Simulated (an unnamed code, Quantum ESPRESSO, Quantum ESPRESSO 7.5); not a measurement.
# STM maps of silicene, 1 layer

What would a tunnelling microscope show on silicene, 1 layer at either bias?

Main program and level: Quantum ESPRESSO 7.5; plane-wave DFT, LDA, GBRV ultrasoft pseudopotentials (geometry and cross-check by the unnamed code with PAW datasets; geometry under PBE).

Report form: the programs' logs are mostly left out.

## 1. Starting point

The cell holds 2 atoms: 2 Si. Its edges and angles: a = 3.870 Å, b = 3.870 Å, c = 16.450 Å, α = 90.0°, β = 90.0°, γ = 120.0°. It derives from Si. Vacuum lies along c.

## 2. Geometry from the unnamed code

A relaxation in the unnamed code fixes the structure of this slab for the runs on it.

File input.yaml:

```yaml
crystal:
  lattice:
    - [3.87, 0.0, 0.0]
    - [-1.935, 3.3515183126, 0.0]
    - [0.0, 0.0, 16.45]
  atoms:
    - { symbol: Si, position: [0.6666666667, 0.3333333333, 0.4863221884] }
    - { symbol: Si, position: [0.3333333333, 0.6666666667, 0.5136778116] }
kpoints:
  mp_grid: { grid: [12, 12, 1] }
hamiltonian:
  xc: pbe
scf:
  occupations: { method: fermi_dirac, width: 0.05 }
  convergence: { dr2_threshold: 1.0e-08 }
relax:
  f_tol: 0.02
output:
  write_potential: true
  write_density: true
  volumetric_format: npy
```

Run with:

```sh
$ dft run input.yaml --threads 2 --pin off --max-ram 4096MiB --backend cpu --events-out ev --progress --plain --runs-dir out
```

The job ended after 1.4 s (2 threads of AMD EPYC 9R45, shared host; peak memory 0.47 GiB).

The forces lay under the threshold from the start, so no ionic step was taken.

Numbers from this step:

```
free energy             : -1270.3403 eV
energy at zero smearing : -1270.3394 eV
smearing term TS        : 0.001930 eV
Fermi energy            : -2.512 eV
symmetry operations     : 12
```

## 3. SCF with pw.x

Both faces are alike, so no dipole correction is needed.

Level of this step: plane-wave DFT, LDA, GBRV ultrasoft pseudopotentials (Quantum ESPRESSO 7.5).

File scf.in:

```
&control
  prefix = 'scf'
  outdir = './out'
  pseudo_dir = './pseudo'
  calculation = 'scf'
  tprnfor = .true.
/
&system
  ibrav = 0
  nat = 2
  ntyp = 1
  ecutwfc = 40
  ecutrho = 200
  occupations = 'smearing'
  smearing = 'gaussian'
  degauss = 0.01
/
&electrons
  conv_thr = 1e-07
  mixing_beta = 0.4
  electron_maxstep = 120
  mixing_mode = 'local-TF'
/
ATOMIC_SPECIES
  Si  28.0850  si_lda_v1.uspp.F.UPF
CELL_PARAMETERS angstrom
  3.86999999997357 0.00000000000000 0.00000000000000
  -1.93499999998679 3.35151831262289 0.00000000000000
  0.00000000000000 0.00000000000000 16.45000000000000
ATOMIC_POSITIONS crystal
  Si  0.666666666667 0.333333333333 0.486322188400
  Si  0.333333333333 0.666666666667 0.513677811600
K_POINTS automatic
  12 12 1 0 0 0
```

Run with:

```sh
$ OMP_NUM_THREADS=1 mpirun -n 2 pw.x -nk 2 -in scf.in > scf.out
```

This step gave:

```
free energy             : -260.5327 eV
energy at zero smearing : -260.5317 eV
Fermi energy            : -2.701 eV
```

## 4. Potential by pp.x

The electrostatic potential (plot_num = 11) is written and averaged over planes.

File pot.in:

```
&inputpp
  prefix = 'scf'
  outdir = './out'
  filplot = 'pot.dat'
  plot_num = 11
/
```

Run with:

```sh
$ OMP_NUM_THREADS=1 mpirun -n 2 pp.x -in pot.in > pot.out
```

This step gave:

* work function of the upper face: 4.785 eV
* slope of the potential above: 5.63e-5 eV/Å
* upper vacuum line continued to the top atoms, over the Fermi level: 4.785 eV
* work function of the lower face: 4.785 eV
* slope of the potential below: -4.27e-5 eV/Å
* lower vacuum line continued to the bottom atoms, over the Fermi level: 4.785 eV

Electrostatic potential energy of an electron; zero at the Fermi level. Table of potential energy, planar mean by z:

| z (Å) | potential energy, planar mean (eV) |
| --- | --- |
| 0.0 | 4.79 |
| 0.5 | 4.79 |
| 1.0 | 4.79 |
| 1.5 | 4.79 |
| 2.0 | 4.79 |
| 2.5 | 4.78 |
| 3.0 | 4.78 |
| 3.5 | 4.78 |
| 4.0 | 4.78 |
| 4.5 | 4.78 |
| 5.0 | 4.77 |
| 5.5 | 4.74 |
| 6.0 | 4.59 |
| 6.5 | 4.03 |
| 7.0 | 1.99 |
| 7.5 | -4.50 |
| 8.0 | -13.7 |
| 8.5 | -12.9 |
| 9.0 | -3.57 |
| 9.5 | 2.33 |
| 10.0 | 4.12 |
| 10.5 | 4.62 |
| 11.0 | 4.74 |
| 11.5 | 4.77 |
| 12.0 | 4.78 |
| 12.5 | 4.78 |
| 13.0 | 4.78 |
| 13.5 | 4.78 |
| 14.0 | 4.79 |
| 14.5 | 4.79 |
| 15.0 | 4.79 |
| 15.5 | 4.79 |
| 16.0 | 4.79 |

The vacuum is flat to 0.1 meV/Å, so its level is well defined. Inside the slab the curve depends on the local part of the pseudopotentials; only the vacuum level has a meaning of its own.

## 5. Denser mesh at fixed density

An energy window needs more k-points and empty bands than the ground state, and tightly converged tails in the vacuum.

nscf.in, as its differences from the input of step 3:

```diff
@@ -1,7 +1,6 @@
 &control
-  prefix = 'scf'
+  prefix = 'nscf'
   outdir = './out'
   pseudo_dir = './pseudo'
-  calculation = 'scf'
-  tprnfor = .true.
+  calculation = 'nscf'
 /
@@ -16,5 +15,6 @@
   degauss = 0.01
+  nbnd = 11
 /
 &electrons
-  conv_thr = 1e-07
+  conv_thr = 1e-09
   mixing_beta = 0.4
@@ -22,2 +22,3 @@
   mixing_mode = 'local-TF'
+  diago_full_acc = .true.
 /
@@ -33,2 +34,2 @@
 K_POINTS automatic
-  12 12 1 0 0 0
+  18 18 1 0 0 0
```

Run with:

```sh
$ cp -r out/scf.save out/nscf.save
$ cp out/scf.xml out/nscf.xml
$ OMP_NUM_THREADS=1 mpirun -n 2 pw.x -nk 1 -in nscf.in > nscf.out
```

Read from the output:

- Fermi energy: -2.700 eV

## 6. Image for the window -1 to 0 eV

plot_num = 10 sums |ψ|² between emin and emax. In the Tersoff-Hamann picture the current is taken as proportional to this sum, best at low bias; filled states show at negative sample bias.

File ildos0.in:

```
&inputpp
  prefix = 'nscf'
  outdir = './out'
  filplot = 'ildos0.dat'
  plot_num = 10
  emin = -3.6997
  emax = -2.6997
/
```

Run with:

```sh
$ OMP_NUM_THREADS=1 mpirun -n 2 pp.x -in ildos0.in > ildos0.out
```

Numbers from this step:

- corrugation, -1 to 0 eV, current set at 3.5 Å: 1.079 Å
- decay constant κ of the states from -1 to 0 eV (the density falls as exp(−2κz)): 1.443 Å⁻¹

Window -1 to 0 eV. Table of planar mean of the window's density by height over the top atom:

| height over the top atom (Å) | planar mean of the window's density (e/Å³) |
| --- | --- |
| 1.50 | 0.00331 |
| 1.70 | 0.00210 |
| 1.90 | 0.00130 |
| 2.10 | 7.8e-4 |
| 2.30 | 4.6e-4 |
| 2.50 | 2.7e-4 |
| 2.70 | 1.6e-4 |
| 2.90 | 8.9e-5 |
| 3.10 | 5.0e-5 |
| 3.30 | 2.8e-5 |
| 3.50 | 1.5e-5 |
| 3.70 | 8.6e-6 |
| 3.90 | 4.9e-6 |
| 4.10 | 2.9e-6 |
| 4.30 | 1.6e-6 |
| 4.50 | 7.3e-7 |
| 4.70 | 2.6e-7 |
| 4.90 | 1.1e-7 |

Density over a1 and a2. Window -1 to 0 eV about the Fermi level; constant height, 2.5 Å over the top atom.

Ten even steps from '_' (0.23 × 1e-4 e/Å³) to '@' (6.20 × 1e-4 e/Å³), each cell a mean:
```
__________....::::----====++++++++****++++++====----::::......__________
________....::::----==++++****************++++==----::::....____________
____....::::----==++++****############****++++====--::::......__________
......::::--====++****####%%%%%%%%%%####**++++====--::::......__________
..::::----==++++**####%%%%%%@@@@%%%%####**++++====--::::................
::----====++****##%%%%@@@@@@@@@@@@%%%%##**++++==----::::::............::
----==++++**####%%@@@@@@@@@@@@@@@@%%####**++++==----::::::::::::::::::--
====++++**####%%@@@@@@@@@@@@@@@@%%%%##****++====------::::::::::::------
==++++**####%%%%@@@@@@@@@@@@@@%%%%##****++++====--------::--::--------==
++++****####%%%%%%@@@@@@%%%%%%####****++++======------------------======
++++****######%%%%%%%%%%######******++++========----------------======++
++++++********########********++++++==========--------------==========++
++++++++++++********++++++++++++==============--------------============
==========++====++========================----==----====----============
----------------------------------------------====----------------------
::::::::::::::::::::::------------------------==------------------------
::::::..::..::::::::::::::::::--------------------------------::::::::::
......................::::::::----------======------------::::::::......
______________........::::::::--------==========--------::::::........__
______________........::::--------==============------::::::......______
______________......::::------==================------::::......________
____________......::::----======++++++++++++====----::::::....__________
```
Columns: a1 from 0 to 0.972; rows upwards: a2 from 0 to 0.972.

Density over a1 and a2. Window -1 to 0 eV about the Fermi level; constant height, 3.5 Å over the top atom.

Ten even steps from '0' (0.00 × 1e-5 e/Å³) to '9' (3.19 × 1e-5 e/Å³), each cell a mean:
```
100112223444556767767655443222210001
001122344455667677676655444222110000
222222455666676776666665443222221101
222344556667777787776665544222221012
223445666678887888766665444223211123
234567667778999887776665443223222332
345566778889999888776655433343223432
555676788899998887676555433443344434
667767778899987776677665434433444345
667777788878887777666654455434554456
777767777777776677776544444334444456
667776766677667766654554444444455456
666666666666666665555554444444455556
655566656665565554454444554344454455
444444554444444454444445654444444444
333443344333433454345444444434554332
222222222223444433344444444333444432
222222223333333344444554444433333333
211112212222344454455554455443222212
100011011223443444454544443443211011
000011112323444555655655433333211000
110012223223455666776665432222221001
```
Columns: a1 from 0 to 0.972; rows upwards: a2 from 0 to 0.972.

Tip height over the top atom over a1 and a2. Window -1 to 0 eV about the Fermi level; constant current, set by the mean density at 3.5 Å.

Ten even steps from '0' (2.68 Å) to '9' (3.74 Å), each cell a mean:
```
011334667777788888888877777665432110
223345677788888899888888777654432211
334567777888899999988888777654442222
466677888899999999999888877665444344
567778889999999999999988777655544455
777788899999999999999888777665565566
777888999999999999998887777666666667
788889999999999999988888777666666677
888899999999999999988887777677677778
888999999999999999888877777777777788
888999999999999988888887777877778888
888888999999888888877887777777788788
888888889888888888888877777777888888
877888888888788777887777787777787778
777777877777777777777778887777777777
777777777777777787777777777777777677
666566666666666678777777777887666666
554444555556667777777877777777666555
433334445566666787788887778666665544
222222444556667777887887777666554432
111122445566777778888877777665543321
001124455677778888888888777655442210
```
Columns: a1 from 0 to 0.972; rows upwards: a2 from 0 to 0.972.

Density of the states in the window in the ca plane at fractional y = 0.333, with atoms of Si within 0.2 Å of it.

Values in units of 1e-2 Å⁻³, 6 rows by 16 columns, each cell a mean:
```
0.0 0.0 0.0 0.0 0.0 0.1 0.7 1.1 0.6 0.5 0.1 0.0 0.0 0.0 0.0 0.0
0.0 0.0 0.0 0.0 0.0 0.1 1.4 2.8 1.4 0.7 0.1 0.0 0.0 0.0 0.0 0.0
0.0 0.0 0.0 0.0 0.0 0.1 1.2 1.8 1.0 0.6 0.1 0.0 0.0 0.0 0.0 0.0
0.0 0.0 0.0 0.0 0.0 0.0 0.5 0.8 0.5 0.5 0.1 0.0 0.0 0.0 0.0 0.0
0.0 0.0 0.0 0.0 0.0 0.0 0.2 0.4 0.3 0.5 0.1 0.0 0.0 0.0 0.0 0.0
0.0 0.0 0.0 0.0 0.0 0.0 0.3 0.4 0.4 0.5 0.1 0.0 0.0 0.0 0.0 0.0
```
Columns run along c (16.4 Å), rows up along a (3.9 Å). Atoms in or near the plane, at fractional coordinates: Si at (0.49, 0.67).

[end of part 1 of 3]

[Logs are printed without paths, hosts, clocks, repeated set-up lines and the standing remarks that a program may print on its own settings, such as how far it seeks lower states.]

[Hosts, paths, dates, database ids (printed as entryN), source tags and the programs' standing remarks are cut or masked in the printed files.]

[Maps of the electrostatic potential energy from the unnamed code leave out the sawtooth potential of an applied field or a dipole correction, so their vacuum need not be flat; planar profiles and work functions include it.]
